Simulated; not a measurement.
# GaAs/InP: band offsets and transmission through a thin layer, part 2 of 5

Is the second crystal in GaAs/InP a barrier for electrons, for holes, or both? The lead is GaAs zinc blende(111) and the layer set into it InP zinc blende(111), on a common net of side 4.214 Å (+3.6 % and +0.0 % against typed lattice constants near PBE's). Layer spacings come from each crystal relaxed along the normal on that net, and the joins take bond lengths estimated from both crystals. The first steps treat the bulk crystals alone. r2SCAN has lattice constants of its own, so the true strain differs.

r2SCAN DFT, plane waves, PAW files (the session's first sound run).

So far. Step 3 (The bulk crystal and its band edges, strain -0.0001 …): The searched edges give 0.892 eV, as on the mesh.

## 4. Relaxing along the normal, strain 0.0364, crystal GaAs zinc blende(111)

System of this step: GaAs. The structure is trigonal, space group R3m (No. 160). The conventional cell has a = 4.214 Å, b = 4.214 Å, c = 9.705 Å, α = 90.00°, β = 90.00°, γ = 120.00°. Nearest to Ga lie 4 As at 2.43 to 2.56 Å. Nearest to As lie 4 Ga at 2.43 to 2.56 Å. Farther neighbours are not listed.

The crystal is held to the common net and relaxed along the normal.

input.yaml reads:

```yaml
crystal:
  lattice:
    - [4.214, 0.0, 0.0]
    - [-2.107, 3.6494310515, 0.0]
    - [0.0, 0.0, 9.7052918007]
  atoms:
    - { symbol: Ga, position: [0.0, 0.0, 0.0] }
    - { symbol: As, position: [0.0, 0.0, 0.25] }
    - { symbol: Ga, position: [0.3333333333, 0.6666666667, 0.3333333333] }
    - { symbol: As, position: [0.3333333333, 0.6666666667, 0.5833333333] }
    - { symbol: Ga, position: [0.6666666667, 0.3333333333, 0.6666666667] }
    - { symbol: As, position: [0.6666666667, 0.3333333333, 0.9166666667] }
kpoints:
  mp_grid: { grid: [6, 6, 4] }
scf:
  occupations: { method: fixed }
  max_iter: 120
hamiltonian:
  xc: r2scan
output: {}
relax:
  f_tol: 0.01
  max_steps: 40
  cell: { fix: [a, b, angles] }
```

Command:

```
$ dft run input.yaml --threads 4 --pin off --max-ram 10240MiB --backend cpu --events-out ev --progress --plain --runs-dir out
```

Numbers of over 12 decimals in the logs are rounded to 6 here.

Log:

```text
[...]
Crystal: 6 atoms, lattice volume = 149.255 Å³
Basis set: ecut = 500 eV, 3833 PW (Γ), exchange–correlation on 128×128×288 points (64 copies of the dense FFT grid, shifted against one another)
Bands: 51, of which v1, the nominal top of the filled ones, is band 42 counted from 1 (41 counted from 0)
Symmetry: 18 space group operations
[...]
k-points: 24 of 144 (time reversal used)
[...]
SCF iter   1: F=—  HF=-25966.862906 eV  |F-HF|=—  |Δ(HF+E_count)|=         —  Δρ=7.82e-3  dr2=3.36e-2  dr2_τ=9.38e-3  ethr=1.77e-3  ⟨swp⟩=4.8  Hψ=3731  notcnv=0  defer=146
[...]
SCF iter   8: F=-25966.877045 eV  HF=-25966.877045 eV  |F-HF|=7.71e-10  |Δ(HF+E_count)|=   1.63e-9  Δρ=1.33e-6  dr2=4.26e-9  dr2_τ=3.01e-11  ethr=1.19e-10  ⟨swp⟩=4.0  Hψ=4245  notcnv=0
SCF 1 converged in 8 iterations: F = -25966.877045 eV  dr2 = 4.26e-9
[...]
relax step   1: F+E_penalty+E_count = -25966.87704538 eV  Δ(F+E_penalty+E_count) = +0.000e0 eV  max|allowed force component| = 4.104e-1 eV/Å  Δτ_max = 0.0000 Å  P = -4.849 GPa  Ω = 149.255 Å³  fix = [a, b, alpha, beta, gamma]  reactions: a -7.370, b -7.370 GPa  (8 SCF iters, dr2 threshold 1.00e-7 eV, accepted)
Crystal: 6 atoms, lattice volume = 146.060 Å³
Basis set: ecut = 500 eV, 3713 PW (Γ), exchange–correlation on 128×128×288 points (64 copies of the dense FFT grid, shifted against one another)
[...]
SCF iter   7: F=-25966.901146 eV  HF=-25966.901146 eV  |F-HF|=1.42e-7  |Δ(HF+E_count)|=   6.62e-7  Δρ=9.07e-6  dr2=1.04e-7  dr2_τ=1.69e-9  ethr=7.14e-10  ⟨swp⟩=4.0  Hψ=4273  notcnv=0
SCF 2 converged in 7 iterations: F = -25966.901146 eV  dr2 = 1.04e-7
relax step   2: F+E_penalty+E_count = -25966.90114561 eV  Δ(F+E_penalty+E_count) = -2.410e-2 eV  max|allowed force component| = 4.942e-2 eV/Å  Δτ_max = 0.0371 Å  P = -3.968 GPa  Ω = 146.060 Å³  energy of the carried Pulay correction = +7.137e-4 eV  fix = [a, b, alpha, beta, gamma]  reactions: a -6.634, b -6.634 GPa  (7 SCF iters, dr2 threshold 6.00e-7 eV, accepted)
Crystal: 6 atoms, lattice volume = 147.610 Å³
Basis set: ecut = 500 eV, 3761 PW (Γ), exchange–correlation on 128×128×288 points (64 copies of the dense FFT grid, shifted against one another)
[...]
SCF iter   6: F=-25966.909597 eV  HF=-25966.909597 eV  |F-HF|=2.76e-8  |Δ(HF+E_count)|=   9.20e-7  Δρ=9.60e-6  dr2=1.31e-7  dr2_τ=2.08e-9  ethr=7.14e-10  ⟨swp⟩=4.0  Hψ=3936  notcnv=0
SCF 3 converged in 6 iterations: F = -25966.909597 eV  dr2 = 1.31e-7
relax step   3: F+E_penalty+E_count = -25966.90959736 eV  Δ(F+E_penalty+E_count) = -8.452e-3 eV  max|allowed force component| = 1.589e-2 eV/Å  Δτ_max = 0.0097 Å  P = -4.502 GPa  Ω = 147.610 Å³  energy of the carried Pulay correction = +3.654e-4 eV  fix = [a, b, alpha, beta, gamma]  reactions: a -6.881, b -6.881 GPa  (6 SCF iters, dr2 threshold 6.00e-7 eV, accepted)
[...]
relax step   4: F+E_penalty+E_count = -25966.90973294 eV  Δ(F+E_penalty+E_count) = -1.356e-4 eV  max|allowed force component| = 5.685e-3 eV/Å  Δτ_max = 0.0002 Å  P = -4.585 GPa  Ω = 147.826 Å³  energy of the carried Pulay correction = +3.172e-4 eV  fix = [a, b, alpha, beta, gamma]  reactions: a -6.895, b -6.895 GPa  (5 SCF iters, dr2 threshold 1.64e-7 eV, accepted)
[...]
SCF iter   6: F=-25966.909416 eV  HF=-25966.909416 eV  |F-HF|=1.46e-11  |Δ(HF+E_count)|=  3.64e-12  Δρ=9.82e-8  dr2=1.59e-11  dr2_τ=1.37e-13  ethr=1.00e-12  ⟨swp⟩=4.0  Hψ=4265  notcnv=0
SCF 5 converged in 6 iterations: F = -25966.909416 eV  dr2 = 1.59e-11
relax step   5: F+E_penalty+E_count = -25966.90941590 eV  Δ(F+E_penalty+E_count) = +3.170e-4 eV  max|allowed force component| = 5.688e-3 eV/Å  Δτ_max = 0.0000 Å  P = -4.586 GPa  Ω = 147.826 Å³  fix = [a, b, alpha, beta, gamma]  reactions: a -6.896, b -6.896 GPa  stress off target by 3.35e-2 GPa on what of the cell is left free  SCF on the basis re-selected at this cell (its energy is not comparable with the rows above)  (6 SCF iters)
[...]
SCF converged after 6 iterations
Free energy (F): -25966.909416 eV
[...]
Internal energy: -25966.909416 eV  (E = F + TS)
E sigma→0 (E₀):  -25966.909416 eV
Fermi energy:    6.840467 eV
[...]
--- Forces (eV/Å), atoms counted from 1 ---
  atom   1  Ga    -0.00000000    -0.00000000    -0.00568849
  atom   2  As     0.00000000     0.00000000     0.00568736
  atom   3  Ga    -0.00000000    -0.00000000    -0.00568849
  atom   4  As     0.00000000     0.00000000     0.00568736
  atom   5  Ga    -0.00000000    -0.00000000    -0.00568849
  atom   6  As     0.00000000     0.00000000     0.00568736
  max |Σ_I F_I| component: 3.38e-6 eV/Å
--- Stress (GPa, compression-positive) ---
       -6.896071       0.000000      -0.000000
        0.000000      -6.896071      -0.000000
       -0.000000      -0.000000       0.033473
  P = ⅓ Tr σ = -4.5862 GPa (-45.862 kbar)
--- Relaxed structure (4 steps of the walk, 4 accepted, 1 SCFs on fresh bases) ---
[...]
cell:  # Å, volume = 147.8261 Å³
    - [4.214000, 0, 0]
    - [-2.107000, 3.649431, 0]
    - [0, 0, 9.612394]
  atoms:
    - { symbol: Ga, position: [0, 0, -0.00280828] }
    - { symbol: As, position: [0, 0, 0.252808] }
    - { symbol: Ga, position: [0.333333, 0.666667, 0.330525] }
    - { symbol: As, position: [0.333333, 0.666667, 0.586142] }
    - { symbol: Ga, position: [0.666667, 0.333333, 0.663858] }
    - { symbol: As, position: [0.666667, 0.333333, 0.919475] }
```

It took 28 s on 4 threads of Arm Neoverse V2, shared host; peak memory 0.78 GiB.

The steps of the relaxation:

```tsv
step	energy less that of the first step (eV)	largest force component (eV/Å)	pressure (GPa)	volume (Å³)
1	0.0000	0.4104	-4.85	149.25
2	-0.0241	0.0494	-3.97	146.06
3	-0.0326	0.0159	-4.50	147.61
4	-0.0327	0.0057	-4.58	147.83
5*	-0.0324	0.0057	-4.59	147.83
```

Relaxation steps marked * repeat the geometry before them on a plane-wave basis chosen anew for their cell, so energy and pressure can jump there.

The run keeps the 18 symmetry operations that it works with, so distortions that break them were not tested.

```tsv
conventional cell, symmetrised	before	after	change
a (Å)	4.214	4.214	-0.0 %
b (Å)	4.214	4.214	-0.0 %
c (Å)	9.705	9.612	-1.0 %
volume (Å³/atom)	24.88	24.64	-1.0 %
```

The atoms that moved most (Å, as changes of fractional coordinates times the final cell):

```tsv
atom	dx	dy	dz	length
As6	0.000	0.000	0.027	0.027
Ga5	0.000	0.000	-0.027	0.027
Ga1	0.000	0.000	-0.027	0.027
As2	0.000	0.000	0.027	0.027
As4	0.000	0.000	0.027	0.027
Ga3	0.000	0.000	-0.027	0.027
```

Final coordinates:

```cif
data_structure
_symmetry_space_group_name_H-M 'P 1'
_symmetry_Int_Tables_number 1
_cell_length_a 4.2140
_cell_length_b 4.2140
_cell_length_c 9.6124
_cell_angle_alpha 90.000
_cell_angle_beta 90.000
_cell_angle_gamma 120.000
_cell_volume 147.83
loop_
_atom_site_label
_atom_site_type_symbol
_atom_site_fract_x
_atom_site_fract_y
_atom_site_fract_z
_atom_site_occupancy
Ga1 Ga 0.00000 0.00000 0.99719 1
As2 As 0.00000 0.00000 0.25281 1
Ga3 Ga 0.33333 0.66667 0.33053 1
As4 As 0.33333 0.66667 0.58614 1
Ga5 Ga 0.66667 0.33333 0.66386 1
As6 As 0.66667 0.33333 0.91947 1
```

Numbers from this step:

- free energy: -25966.9094 eV
- Fermi energy: 6.840 eV
- pressure: -4.586 GPa

The relaxation ends with a largest force component of 0.0057 eV/Å.

## 5. Band edges, strain 0.0364, crystal GaAs zinc blende(111)

The band edges of the next crystal.

input.yaml reads:

```yaml
crystal:
  lattice:
    - [4.214, 0.0, 0.0]
    - [-2.107, 3.6494310515, 0.0]
    - [0.0, 0.0, 9.6123937658]
  atoms:
    - { symbol: Ga, position: [0.0, 0.0, -0.002808285] }
    - { symbol: As, position: [0.0, 0.0, 0.252808285] }
    - { symbol: Ga, position: [0.3333333333, 0.6666666667, 0.3305250484] }
    - { symbol: As, position: [0.3333333333, 0.6666666667, 0.5861416183] }
    - { symbol: Ga, position: [0.6666666667, 0.3333333333, 0.6638583817] }
    - { symbol: As, position: [0.6666666667, 0.3333333333, 0.9194749516] }
kpoints:
  mp_grid: { grid: [8, 8, 4] }
  band_path: { path: [VBM, CBM], npoints: 24 }
scf:
  occupations: { method: fixed }
  max_iter: 120
hamiltonian:
  xc: r2scan
output:
  eigenvalues: true
checkpoint:
  write: GaAs.run
  compress: false
  write_wavefunctions: false
```

Log:

```text
[...]
Crystal: 6 atoms, lattice volume = 147.826 Å³
Basis set: ecut = 500 eV, 3773 PW (Γ), exchange–correlation on 128×128×288 points (64 copies of the dense FFT grid, shifted against one another)
Bands: 51, of which v1, the nominal top of the filled ones, is band 42 counted from 1 (41 counted from 0)
Symmetry: 18 space group operations
[...]
k-points: 35 of 256 (time reversal used)
[...]
SCF iter   1: F=—  HF=-25966.914422 eV  |F-HF|=—  |Δ(HF+E_count)|=         —  Δρ=7.78e-3  dr2=3.30e-2  dr2_τ=9.47e-3  ethr=1.77e-3  ⟨swp⟩=4.8  Hψ=5449  notcnv=0  defer=217
[...]
SCF iter   8: F=-25966.928990 eV  HF=-25966.928990 eV  |F-HF|=4.07e-10  |Δ(HF+E_count)|=   2.07e-9  Δρ=1.31e-6  dr2=4.08e-9  dr2_τ=2.80e-11  ethr=1.19e-10  ⟨swp⟩=9.2  Hψ=6939  notcnv=0
SCF 1 converged in 8 iterations: F = -25966.928990 eV  dr2 = 4.08e-9
[...]
SCF converged after 8 iterations
Free energy (F): -25966.928990 eV
[...]
Internal energy: -25966.928990 eV  (E = F + TS)
E sigma→0 (E₀):  -25966.928990 eV
Fermi energy:    6.838752 eV
[...]
--- Band table (eV; the first three rows and the last of 35) ---
  k-point 0: bands = [... 38 lower, 5.6837, 6.6869, 6.6869, 6.8388, 7.2382, 7.5703, 7.5703, 10.5990, ... 5 higher]
  k-point 1: bands = [... 38 lower, 5.9494, 5.9494, 6.5619, 6.5619, 7.3684, 7.8669, 7.9197, 10.7865, ... 5 higher]
  k-point 2: bands = [... 38 lower, 6.2706, 6.2706, 6.2706, 6.2706, 7.2988, 8.1116, 8.1116, 11.1982, ... 5 higher]
  k-point 34: bands = [... 38 lower, 3.9279, 4.4281, 4.4281, 5.1495, 10.3369, 11.0255, 11.0255, 11.4246, ... 5 higher]
```

It took 40 s on 4 threads; peak memory 0.82 GiB.

Numbers from this step:

```yaml
free_energy: -25966.9290 eV
fermi_energy: 6.839 eV
gap_on_the_k_mesh: 0.3995 eV
gap_on_path: 0.2596 eV, by band count; negative where bands overlap
edge_places_on_path: 0, 0.06989 1/A along the path
```

Electronic bands along the path, in eV, zero at the Fermi level (highest filled level under fixed occupations); # counts the bands kept:

```tsv
point	#5	#6	#7	#8	#9	#10	#11	#12
VBM	-1.12	-1.12	-0.64	-0.19	0.14	0.69	0.89	0.89
halfway	-1.12	-1.12	-0.35	-0.16	0.10	0.48	0.77	0.77
CBM	-1.16	-1.16	-0.15	-0.15	0.00	0.40	0.73	0.73
```

The searched edges give 0.260 eV, under the 0.399 eV of the mesh, which misses an edge.

## 6. Transmission through the layer, stack GaAs 10 / InP 2, barrier thickness 3.5 Å

This step: r2SCAN DFT, plane waves, PAW files; ballistic transmission by layer matching, the first crystal as both leads.

System of this step: GaAs (10) / InP (2). The cell holds 12 atoms: 5 As, 5 Ga, 1 P and 1 In. Its edges and angles: a = 4.214 Å, b = 4.214 Å, c = 19.413 Å, α = 90.0°, β = 90.0°, γ = 120.0°. Regions: 0: GaAs, 10 atoms (5 As and 5 Ga); 1: InP, 2 atoms (1 P and 1 In). The structure's axis is c.

The layer is set into the first crystal, whose middle serves as both leads. T(E) is solved over a window about the lead's gap, at the wavevectors (0, 0) and (-0.0469, 0.0234).

input.yaml reads:

```yaml
crystal:
  lattice:
    - [4.214, 0.0, 0.0]
    - [-2.107, 3.6494310515, 0.0]
    - [0.0, 0.0, 19.4129969554]
  atoms:
    - { symbol: As, position: [0.0, 0.0, 0.0] }
    - { symbol: Ga, position: [0.3333333333, 0.6666666667, 0.0384816489] }
    - { symbol: As, position: [0.3333333333, 0.6666666667, 0.1650508297] }
    - { symbol: Ga, position: [0.6666666667, 0.3333333333, 0.2035324786] }
    - { symbol: As, position: [0.6666666667, 0.3333333333, 0.3301016595] }
    - { symbol: Ga, position: [0.0, 0.0, 0.3685833083] }
    - { symbol: As, position: [0.0, 0.0, 0.4951524892] }
    - { symbol: Ga, position: [0.3333333333, 0.6666666667, 0.5336341381] }
    - { symbol: As, position: [0.3333333333, 0.6666666667, 0.660203319] }
    - { symbol: Ga, position: [0.6666666667, 0.3333333333, 0.6986849678] }
    - { symbol: P, position: [0.6666666667, 0.3333333333, 0.8196860606] }
    - { symbol: In, position: [0.0, 0.0, 0.8625151051] }
kpoints:
  mp_grid: { grid: [8, 8, 1] }
scf:
  occupations: { method: fermi_dirac, width: 0.02585 }
  max_iter: 120
hamiltonian:
  xc: r2scan
output:
  eigenvalues: true
  transmission:
    leads: [[4, 6]]
    kpoints: [[0.0, 0.0], [-0.0469, 0.0234]]
    e_range: [-1.63, 2.17]
    de: 0.05
  write_potential: true
  write_density: true
  volumetric_format: npy
```

Log:

```text
[...]
Crystal: 12 atoms, lattice volume = 298.547 Å³
Basis set: ecut = 500 eV, 7649 PW (Γ), exchange–correlation on 128×128×576 points (64 copies of the dense FFT grid, shifted against one another)
Bands: 95, of which v1, the nominal top of the filled ones, is band 79 counted from 1 (78 counted from 0)
Symmetry: 6 space group operations
[...]
k-points: 10 of 64 (time reversal used)
[...]
SCF iter   1: F=—  HF=-49649.947795 eV  |F-HF|=—  |Δ(HF+E_count)|=         —  Δρ=7.63e-3  dr2=7.63e-2  dr2_τ=2.57e-2  ethr=1.77e-3  ⟨swp⟩=6.4  Hψ=3692  notcnv=0  defer=4
[...]
SCF iter   9: F=-49649.976603 eV  HF=-49649.976603 eV  |F-HF|=2.39e-8  |Δ(HF+E_count)|=   9.02e-8  Δρ=2.12e-6  dr2=3.27e-8  dr2_τ=2.37e-10  ethr=6.33e-11  ⟨swp⟩=9.4  Hψ=4019  notcnv=0
SCF 1 converged in 9 iterations: F = -49649.976603 eV  dr2 = 3.27e-8
[...]
transmission: 13 of 54 steps passed
transmission: 21 of 54 steps passed
[...]
transmission: 54 of 54 steps passed
SCF converged after 9 iterations
Free energy (F): -49649.976603 eV
[...]
Internal energy: -49649.976597 eV  (E = F + TS)
E sigma→0 (E₀):  -49649.976600 eV
Entropy (-TS):   -0.000006 eV (-0.000 meV/atom)
Fermi energy:    6.977321 eV
[...]
--- Band table (eV; the first three rows and the last of 10) ---
  k-point 0: bands = [... 75 lower, 6.2835, 6.6325, 6.6325, 6.7719, 7.1798, 7.3249, 7.5230, 7.7708, ... 12 higher]
  k-point 1: bands = [... 75 lower, 5.9722, 6.3361, 6.4026, 6.6695, 8.3186, 8.4276, 8.5017, 8.6229, ... 12 higher]
  k-point 2: bands = [... 75 lower, 5.6445, 5.8208, 6.0129, 6.1380, 8.7124, 8.8686, 8.9448, 9.0677, ... 12 higher]
  k-point 9: bands = [... 75 lower, 4.8480, 5.1166, 5.2210, 5.3205, 9.3702, 9.7610, 9.8655, 10.2532, ... 12 higher]
--- Transmission ---
  basis      : 163 plane waves across, 27 finite elements along
  points     : 2, as listed
  energies   : 77 from -1.630000 to 2.170000 eV about the Fermi level, 0.050000 eV apart; the leads are filled to 0.000000 eV, and channels, transmission and decay are at 0.020000 eV
  crystal 0  : As1Ga1, at the sites [4, 6], period 3.2041 Å, over 16.02 Å; its Hamiltonian steps by up to 15.6 meV
    offset         : up to 0.0000 Å between an atom of the period and one for which it stands
    channels       : 0.000000e0 a spin
    conductance    : none, the energies end too early or step too widely for 300 K: set another output.transmission.e_range or a lower de, or, where they end at an eighth of basis.ecutwfc, a higher one
    slowest decay  : 0.0294 /Å at (0.0000, 0.0000)
  junction   : crystal 0 to crystal 0, 8.01 to 24.22 Å
    transmission   : 0.000000e0 a spin
[...]
```

Run time: 28 s. Hardware: 4 threads; peak memory 1.6 GiB.

This step gave:

- free energy: -49649.9766 eV
- Fermi energy: 6.977 eV
- potential step in the lower lead: 15.6 meV
- slowest decay in the lead, at its filling level: 0.0294 Å⁻¹

One spin. Transmission, mean over the listed wavevectors against energy, zero at the Fermi level:

```tsv
energy (eV)	transmission, mean over the listed wavevectors
-1.63	1.22
-1.53	1.72
-1.43	1.98
-1.33	2.14
-1.23	2.24
-1.13	2.30
-1.03	2.36
-0.93	2.42
-0.88	2.44
-0.83	2.42
-0.73	2.13
-0.58	2.24
-0.48	2.28
-0.38	2.09
-0.28	0.944
-0.18	0.901
-0.08	0.384
0.02	0
0.12	0
0.22	0
0.32	0.482
0.42	0.490
0.52	0.995
0.62	1.01
0.67	1.02
0.72	1.02
0.82	1.00
0.92	0.958
1.02	0.835
1.12	0.420
1.27	0
1.37	0
1.47	0
1.57	0
1.67	0
1.77	0
1.87	0
1.97	0
2.07	0
2.17	0
```

Lower lead, k parallel (0, 0); values up to 1.5 1/Å, a degenerate pair printed once or twice; energies at which all values exceed this have no row. Im kz of the slowest decaying states against energy, zero at the Fermi level:

```tsv
energy (eV)	decay 1 (Å⁻¹)	decay 2 (Å⁻¹)	decay 3 (Å⁻¹)	decay 4 (Å⁻¹)
-1.4800	0.817	1.11	1.31	-
-1.2300	0.753	1.09	1.29	-
-0.9800	0.686	1.08	1.28	-
-0.7300	0.613	1.06	1.26	-
-0.4800	0.532	1.04	1.25	-
-0.2300	0.136	0.437	1.02	1.23
0.0200	0.0294	0.239	0.315	0.997
0.2700	0.0739	0.293	0.975	1.20
0.5200	0.327	0.953	1.18	-
0.7700	0.348	0.929	1.16	-
1.0200	0.361	0.904	1.14	-
1.2700	0.117	0.367	0.878	1.12
1.5200	0.174	0.367	0.850	1.10
1.7700	0.206	0.362	0.822	1.08
2.0200	0.225	0.351	0.791	1.06
```

Lower lead, k parallel (0, 0). The Re kz of states that move upwards by energy, zero at the Fermi level:

```tsv
energy (eV)	channel 1 (Å⁻¹)	channel 2 (Å⁻¹)	channel 3 (Å⁻¹)
-1.63	-0.212	-	-
-1.53	-0.864	-0.864	-0.200
-1.43	-0.736	-0.736	-0.188
-1.33	-0.653	-0.653	-0.175
-1.23	-0.585	-0.585	-0.163
-1.13	-0.526	-0.526	-0.151
-1.03	-0.471	-0.471	-0.138
-0.93	-0.420	-0.420	-0.125
-0.83	-0.370	-0.370	-0.112
-0.73	-0.320	-0.320	-0.0991
-0.58	-0.241	-0.241	-0.0787
-0.48	-0.182	-0.182	-0.0645
-0.38	-0.103	-0.103	-0.0494
-0.28	-0.0326	-	-
-0.18	-0.00624	-	-
-0.08	-	-	-
0.02	-	-	-
0.12	-	-	-
0.22	-	-	-
0.32	-0.864	0.0339	-
0.42	-0.752	0.0543	-
0.52	-0.677	0.0739	-
0.62	-0.615	0.0941	-
0.72	-0.560	0.116	-
0.82	-0.507	0.140	-
0.92	-0.454	0.168	-
1.02	-0.395	0.205	-
1.12	-	-	-
1.27	-	-	-
1.37	-	-	-
1.47	-	-	-
1.57	-	-	-
1.67	-	-	-
1.77	-	-	-
1.87	-	-	-
1.97	-	-	-
2.07	-	-	-
2.17	-	-	-
```

Lower lead, k parallel (-0.0469, 0.0234); values up to 1.5 1/Å, a degenerate pair printed once or twice; energies at which all values exceed this have no row. Im kz of the slowest decaying states against energy, zero at the Fermi level:

```tsv
energy (eV)	decay 1 (Å⁻¹)	decay 2 (Å⁻¹)	decay 3 (Å⁻¹)	decay 4 (Å⁻¹)
-1.580	0.888	1.13	1.13	1.32
-1.380	0.841	1.12	1.12	1.31
-1.180	0.792	1.10	1.10	1.30
-0.980	0.741	1.08	1.08	1.29
-0.780	0.0379	0.686	1.07	1.07
-0.580	0.0981	0.628	1.05	1.05
-0.380	0.122	0.564	1.04	1.04
-0.180	0.185	0.185	0.493	1.02
0.020	0.0328	0.244	0.244	0.410
0.220	0.0524	0.283	0.283	0.303
0.420	0.0389	0.120	0.311	0.311
0.620	0.331	0.331	0.945	0.945
0.820	0.345	0.345	0.925	0.926
1.020	0.354	0.354	0.905	0.905
1.220	0.359	0.359	0.884	0.884
1.420	0.129	0.129	0.360	0.360
1.620	0.174	0.174	0.359	0.359
1.820	0.201	0.201	0.354	0.354
2.020	0.218	0.218	0.347	0.347
```

Lower lead, k parallel (-0.0469, 0.0234). The Re kz of states that move upwards by energy, zero at the Fermi level:

```tsv
energy (eV)	channel 1 (Å⁻¹)	channel 2 (Å⁻¹)	channel 3 (Å⁻¹)
-1.63	-0.749	-0.194	-
-1.53	-0.846	-0.653	-0.179
-1.43	-0.747	-0.581	-0.165
-1.33	-0.675	-0.521	-0.149
-1.23	-0.613	-0.467	-0.133
-1.13	-0.558	-0.418	-0.115
-1.03	-0.507	-0.372	-0.0940
-0.93	-0.457	-0.328	-0.0683
-0.83	-0.409	-0.286	-0.0243
-0.73	-0.360	-0.244	-
-0.58	-0.284	-0.182	-
-0.48	-0.226	-0.138	-
-0.38	-0.161	-0.0603	-
-0.28	-0.106	-	-
-0.18	-0.0693	-	-
-0.08	-0.0338	-	-
0.02	-	-	-
0.12	-	-	-
0.22	-	-	-
0.32	-	-	-
0.42	-	-	-
0.52	-0.821	0.0133	-
0.62	-0.724	0.0517	-
0.72	-0.652	0.0782	-
0.82	-0.591	0.104	-
0.92	-0.534	0.130	-
1.02	-0.479	0.160	-
1.12	-0.420	0.197	-
1.27	-	-	-
1.37	-	-	-
1.47	-	-	-
1.57	-	-	-
1.67	-	-	-
1.77	-	-	-
1.87	-	-	-
1.97	-	-	-
2.07	-	-	-
2.17	-	-	-
```

At the listed wavevectors the lead's channels close after -0.08 eV and open again at +0.27 eV (grid energies). At +0.47 eV, 0.2 eV over the upper of these grid energies, the mean transmission is 0.50, and at -0.28 eV it is 0.94. In the worse lead the potential repeats within 16 meV, which the program lets pass.

(Part 2 of 5 ends here.)

[Logs are printed without paths, hosts, clocks, repeated set-up lines and the standing remarks that a program may print on its own settings, such as how far it seeks lower states.]

[Hosts, paths, dates, database ids (printed as entryN), source tags and the programs' standing remarks are cut or masked in the printed files.]
